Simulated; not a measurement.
# Meshes and cutoff for the phonons of ScB (built on the sites of a database entry of LaIn), part 2 of 2

How do the frequencies of ScB (built on the sites of a database entry of LaIn) move with q mesh, k mesh and cutoff?

DFT LDA, scalar-relativistic, plane waves, PAW.

So far, highest frequency on the path or at a solved wavevector (cm⁻¹): step 3 (response at finite wavevector) 533; step 4 (q mesh 2×2×2) 533; step 5 (q mesh 3×3×3) 533; step 10 (k-mesh 8×8×8, q mesh 2×2×2) 532; step 11 (q mesh 2×2×2) 533. The relaxed cell has a = 2.903 Å (conventional setting).

The structure was built from a prototype and need not be the compound's stable phase.

### 12. Another k mesh, k-mesh 18×18×18, q mesh 2×2×2

The k mesh is changed to 18×18×18 on a small fixed q mesh, to find the coarsest that serves.

Input file input.yaml:

```yaml
crystal:
  lattice:
    - [2.903057604, 0.0, 0.0]
    - [0.0, 2.903057604, 0.0]
    - [0.0, 0.0, 2.903057604]
  atoms:
    - { symbol: Sc, position: [0.5, 0.5, 0.5] }
    - { symbol: B, position: [0.0, 0.0, 0.0] }
kpoints:
  mp_grid: { grid: [18, 18, 18] }
hamiltonian:
  xc: lda
scf:
  occupations: { method: methfessel_paxton, width: 0.15 }
output:
  eigenvalues: true
phonons:
  method: dfpt
  qmesh: [2, 2, 2]
  temperatures: { t_max: 1000, t_step: 50 }
  qpath:
    path:
      - [[0.0, 0.0, 0.0], [0.0, 0.5, 0.0], [0.5, 0.5, 0.0], [0.0, 0.0, 0.0], [0.5, 0.5, 0.5], [0.0, 0.5, 0.0]]
      - [[0.5, 0.5, 0.5], [0.5, 0.5, 0.0]]
    npoints: 10
```

Command:

```bash
> dft run input.yaml --threads 8 --pin off --max-ram 14336MiB --backend cpu --events-out ev --progress --plain --runs-dir out
```

The job ended after 20 s (8 threads of Intel Xeon Platinum 8488C (Sapphire Rapids), shared host; peak memory 1.1 GiB).

Frequencies (cm⁻¹) solved at each irreducible wavevector; negative means imaginary. Frequencies by wavevector, by row:

```
q in reciprocal lattice units  star  mode 1  mode 2  mode 3  mode 4  mode 5  mode 6
                        0 0 0     1       0       0       0   359.8   359.8   359.8
                     0 0 -0.5     3   179.8   179.8   349.6   352.4   352.4   458.6
                  0 -0.5 -0.5     3    92.5   121.9   121.9   391.7   534.4   534.4
               -0.5 -0.5 -0.5     1   313.6   313.6   313.6   491.5   491.5   491.5
```

The highest optical mode at the zone centre (no LO-TO term) is 359.8 cm⁻¹, +0.0 cm⁻¹ against the base run.

### 13. Comparing the runs

Times are for 8 threads of Intel Xeon Platinum 8488C (Sapphire Rapids), shared host. The runs compared:

```csv
no.,k-mesh,lowest mode on the q mesh (acoustic modes at Γ apart) (cm⁻¹),highest frequency on the path or at a solved wavevector (cm⁻¹),time,memory (GiB)
1,8×8×8,82,531.8,3.7 s,0.51
2,12×12×12,89.71,532.9,9.3 s,0.68
3,18×18×18,92.51,534.4,20 s,1.1
```

The phonon density of states has structure finer than the step of the table below, so its rows give means over 20 cm⁻¹, whole bins alone (the curve runs from 2.5 to 532 cm⁻¹). Peaks (cm⁻¹: height): 8×8×8 127.5: 0.0334, 212.5: 0.0225, 362.5: 0.0236, 507.5: 0.0301; 12×12×12 127.5: 0.0342, 212.5: 0.0222, 357.5: 0.0231, 502.5: 0.0295; 18×18×18 132.5: 0.0313, 217.5: 0.0223, 357.5: 0.0222, 507.5: 0.0290.

The runs together. Table of phonon density of states by wavenumber; means over each step; values in 1/cm⁻¹/cell:

```csv
wavenumber (cm⁻¹),8×8×8,12×12×12,18×18×18
20,6.4e-5,6.3e-5,6.1e-5
40,3.2e-4,3.2e-4,3.1e-4
60,8.1e-4,8.0e-4,7.8e-4
80,0.00180,0.00167,0.00159
100,0.00585,0.00522,0.00417
120,0.0221,0.0226,0.0195
140,0.0233,0.0234,0.0250
160,0.0181,0.0181,0.0186
180,0.0147,0.0151,0.0155
200,0.0155,0.0160,0.0156
220,0.0196,0.0192,0.0199
240,0.0128,0.0125,0.0132
260,0.00757,0.00748,0.00783
280,0.00468,0.00464,0.00485
300,0.00234,0.00237,0.00253
320,4.4e-4,4.5e-4,4.9e-4
340,1.8e-4,3.9e-4,3.4e-4
360,0.0159,0.0171,0.0168
380,0.0186,0.0183,0.0184
400,0.0152,0.0148,0.0148
420,0.0127,0.0126,0.0125
440,0.0130,0.0130,0.0128
460,0.0160,0.0160,0.0157
480,0.0192,0.0190,0.0187
500,0.0261,0.0259,0.0258
520,0.0126,0.0122,0.0131
```

The runs together, line C_V. The C_V by temperature; values in J/mol-atom/K:

| temperature (K) | 8×8×8 | 12×12×12 | 18×18×18 |
| --- | --- | --- | --- |
| 0 | 0 | 0 | 0 |
| 50 | 2.61 | 2.60 | 2.51 |
| 100 | 8.40 | 8.41 | 8.32 |
| 150 | 13.1 | 13.1 | 13.1 |
| 200 | 16.5 | 16.5 | 16.5 |
| 250 | 18.8 | 18.8 | 18.8 |
| 300 | 20.3 | 20.4 | 20.3 |
| 350 | 21.4 | 21.4 | 21.4 |
| 400 | 22.1 | 22.1 | 22.1 |
| 450 | 22.7 | 22.7 | 22.7 |
| 500 | 23.1 | 23.1 | 23.1 |
| 550 | 23.4 | 23.4 | 23.4 |
| 600 | 23.6 | 23.6 | 23.6 |
| 650 | 23.8 | 23.8 | 23.8 |
| 700 | 24.0 | 24.0 | 24.0 |
| 750 | 24.1 | 24.1 | 24.1 |
| 800 | 24.2 | 24.2 | 24.2 |
| 850 | 24.3 | 24.3 | 24.3 |
| 900 | 24.3 | 24.3 | 24.3 |
| 950 | 24.4 | 24.4 | 24.4 |
| 1000 | 24.4 | 24.4 | 24.4 |

### 14. Another cutoff, cutoff 170 eV, q mesh 2×2×2

The cutoff is set to 170 eV on a small fixed q mesh.

Edit input.yaml of step 12 so:

```diff
@@ -9,3 +9,3 @@
 kpoints:
-  mp_grid: { grid: [18, 18, 18] }
+  mp_grid: { grid: [12, 12, 12] }
 hamiltonian:
@@ -25 +25,3 @@
     npoints: 10
+basis:
+  ecutwfc: 170
```

It took 4 s on 8 threads; peak memory 0.56 GiB; 22 s of CPU time.

The run finished; it serves as a test, and its numbers are not taken as the result.

### 15. Another cutoff, cutoff 230 eV, q mesh 2×2×2

The cutoff is set to 230 eV on a small fixed q mesh.

Edit input.yaml of step 14 so:

```diff
@@ -26,2 +26,2 @@
 basis:
-  ecutwfc: 170
+  ecutwfc: 230
```

Run time: 5.6 s. Hardware: 8 threads; peak memory 0.51 GiB; 32 s of CPU time.

The run finished; it serves as a test, and its numbers are not taken as the result.

### 16. Another cutoff, cutoff 290 eV, q mesh 2×2×2

The cutoff is set to 290 eV on a small fixed q mesh.

Edit input.yaml of step 15 so:

```diff
@@ -26,2 +26,2 @@
 basis:
-  ecutwfc: 230
+  ecutwfc: 290
```

Wall time 5.9 s (8 threads); peak memory 0.55 GiB.

The run finished; it serves as a test, and its numbers are not taken as the result.

### 17. Another cutoff, cutoff 360 eV, q mesh 2×2×2

The cutoff is set to 360 eV on a small fixed q mesh.

Edit input.yaml of step 16 so:

```diff
@@ -26,2 +26,2 @@
 basis:
-  ecutwfc: 290
+  ecutwfc: 360
```

The job ended after 6.5 s (8 threads; peak memory 0.63 GiB; 40 s of CPU time).

Frequencies (cm⁻¹) solved at each irreducible wavevector; negative means imaginary. Frequencies by wavevector, by row:

```csv
q in reciprocal lattice units,star,mode 1,mode 2,mode 3,mode 4,mode 5,mode 6
0 0 0,1,0,0,0,359,359,359
0 0 -0.5,3,177.6,177.6,348.9,351.3,351.3,456.1
0 -0.5 -0.5,3,89,113.6,113.6,391.5,532,532
-0.5 -0.5 -0.5,1,312.4,312.4,312.4,489.5,489.5,489.5
```

The highest optical mode at the zone centre (no LO-TO term) is 359.0 cm⁻¹, -0.8 cm⁻¹ against the base run.

### 18. Another cutoff, cutoff 550 eV, q mesh 2×2×2

The cutoff is set to 550 eV on a small fixed q mesh.

Edit input.yaml of step 17 so:

```diff
@@ -26,2 +26,2 @@
 basis:
-  ecutwfc: 360
+  ecutwfc: 550
```

Wall time 13 s (8 threads); peak memory 0.76 GiB.

Frequencies (cm⁻¹) solved at each irreducible wavevector; negative means imaginary. Frequencies by wavevector, by row:

```csv
q in reciprocal lattice units,star,mode 1,mode 2,mode 3,mode 4,mode 5,mode 6
0 0 0,1,0,0,0,359.8,359.8,359.8
0 0 -0.5,3,177.9,177.9,349.1,351.8,351.8,457.6
0 -0.5 -0.5,3,89.7,115.4,115.4,391.8,533,533
-0.5 -0.5 -0.5,1,312.6,312.6,312.6,490.7,490.7,490.7
```

The highest optical mode at the zone centre (no LO-TO term) is 359.8 cm⁻¹, +0.0 cm⁻¹ against the base run.

### 19. Results

```yaml
mean_frequency_q_mesh_2x2x2: 311 cm⁻¹
mean_frequency_q_mesh_6x6x6: 308 cm⁻¹
highest_optical_mode_at_the_zone_centre_no_lo_to_term_k_mesh_4x4x4: 348 cm⁻¹
highest_optical_mode_at_the_zone_centre_no_lo_to_term_k_mesh_6x6x6: 362 cm⁻¹
highest_optical_mode_at_the_zone_centre_no_lo_to_term_k_mesh_8x8x8: 361 cm⁻¹
highest_optical_mode_at_the_zone_centre_no_lo_to_term_k_mesh_12x12x12: 360 cm⁻¹
highest_optical_mode_at_the_zone_centre_no_lo_to_term_k_mesh_18x18x18: 360 cm⁻¹
highest_optical_mode_at_the_zone_centre_no_lo_to_term_cutoff_170_ev: 289 cm⁻¹
highest_optical_mode_at_the_zone_centre_no_lo_to_term_cutoff_230_ev: 359 cm⁻¹
highest_optical_mode_at_the_zone_centre_no_lo_to_term_cutoff_290_ev: 368 cm⁻¹
highest_optical_mode_at_the_zone_centre_no_lo_to_term_cutoff_360_ev: 359 cm⁻¹
highest_optical_mode_at_the_zone_centre_no_lo_to_term_cutoff_550_ev: 360 cm⁻¹
```

**Reading.** Over the whole q mesh series, coarse runs included, the lowest frequency on the path runs from -23.7 to 0.0 cm⁻¹; from 4×4×4 on it stays within 0.1 cm⁻¹ of the finest run (6×6×6), against a tolerance of 1.0. Over the whole k mesh series, coarse runs included, the lowest mode on the q mesh (acoustic modes at Γ apart) runs from 49.1 to 92.5 cm⁻¹; the two finest runs still differ by up to 6.7 cm⁻¹ in a solved mode, so convergence is not shown. Over the whole cutoff series, coarse runs included, the lowest mode on the q mesh (acoustic modes at Γ apart) runs from 53.9 to 111.9 cm⁻¹; from 360 eV on all solved modes stay within 1.8 cm⁻¹ of the finest run (550 eV), against a tolerance of 5.3. All runs share the cell relaxed at the base settings, which is not exactly at rest under another k mesh or cutoff. With no gap, or one that is small against the smearing, the frequencies hang on the k mesh and the smearing, most of all near Kohn anomalies. The starting cell was built on a prototype and not taken from a measurement, so the phase need not exist. These are harmonic frequencies at zero temperature: anharmonic shifts, linewidths and thermal expansion are left out.

[Logs are printed without paths, hosts, clocks, repeated set-up lines and the standing remarks that a program may print on its own settings, such as how far it seeks lower states.]

[Hosts, paths, dates, database ids (printed as entryN), source tags and the programs' standing remarks are cut or masked in the printed files.]
